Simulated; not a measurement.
## puckered SnSe 3 layers, AB: gap against applied field, fitted and tested on a withheld row

System: puckered SnSe 3 layers, AB, 6 Sn and 6 Se in the cell. Cell as run: a = 4.311, b = 4.232, c = 32.414 Å, angles 90.0, 90.0, 90.0°, 12 atoms. From the study “3-layer puckered SnSe (AB) in a perpendicular field”.

Method: plane-wave DFT, PBE-D3(BJ), built-in PAW; response to a field along the normal, atoms held. The program's warnings: xc potential rough in thin density. Semilocal functionals give gaps that are too small, and excitons are not included. Spin-orbit coupling is left out, which matters for the bands of elements this heavy.

The smaller of the gaps on the path and on the k-mesh, counted as 0 under 0.03 eV.

Results; the value marked ? is withheld:

```csv
applied field (V/Å),gap (eV)
-0.4,0.5903
-0.3,0.6144
-0.2,0.6332
-0.1,0.6453
-0.05,0.6484
0,0.6495
0.05,?
0.1,0.6453
0.2,0.6332
0.3,0.6144
0.4,0.5903
```

**Question.** What gap should the row at applied field = 0.05 V/Å hold? Fit a suitable law to the other rows.

**Law.** A field shifts band edges to first order where they sit on different layers and to second order through mixing, so the gap is fitted as a parabola in the field. In symbols, E_g = c0 + c1 F + c2 F², with gap in eV.

**Fit.** Least squares on 10 rows gives c0 = 0.648698, c1 = -5.1988e-5 and c2 = -0.36959.

```csv
applied field (V/Å),computed,fit,computed − fit
-0.4,0.5903,0.58958,0.00072
-0.3,0.6144,0.61545,-0.00105
-0.2,0.6332,0.63392,-0.00072
-0.1,0.6453,0.64501,0.00029
-0.05,0.6484,0.64778,0.00062
0,0.6495,0.64870,0.00080
0.1,0.6453,0.64500,0.00030
0.2,0.6332,0.63390,-0.00070
0.3,0.6144,0.61542,-0.00102
0.4,0.5903,0.58954,0.00076
```

The linear term is -5.2e-5 eV per V/Å and the quadratic one -0.37 eV per (V/Å)².

**Prediction.** At applied field = 0.05 V/Å the law predicts 0.64777 eV. The computed value is 0.6484 eV, 0.00063 above the prediction (0.1 % of it). The row lies between fitted rows, so this is an interpolation. The miss is about equal to the rms residual of the fit, 0.00074.

Measured cost of this study's runs, whether or not they are used above (PBE-D3(BJ), SnSe, 12 atoms, k-mesh 10×10×1, cutoff 420 eV), all on 4 threads of Arm Neoverse V1, shared host:

| run | runs | wall time |
| --- | --- | --- |
| SCF, bands and DOS | 1 | 3.8 min |
| SCF and bands | 10 | 4.2 to 4.5 min each |

[Logs are printed without paths, hosts, clocks, repeated set-up lines and the standing remarks that a program may print on its own settings, such as how far it seeks lower states.]

[Hosts, paths, dates, database ids (printed as entryN), source tags and the programs' standing remarks are cut or masked in the printed files.]

[Maps of the electrostatic potential energy from the program leave out the sawtooth potential of an applied field or a dipole correction, so their vacuum need not be flat; planar profiles and work functions include it.]
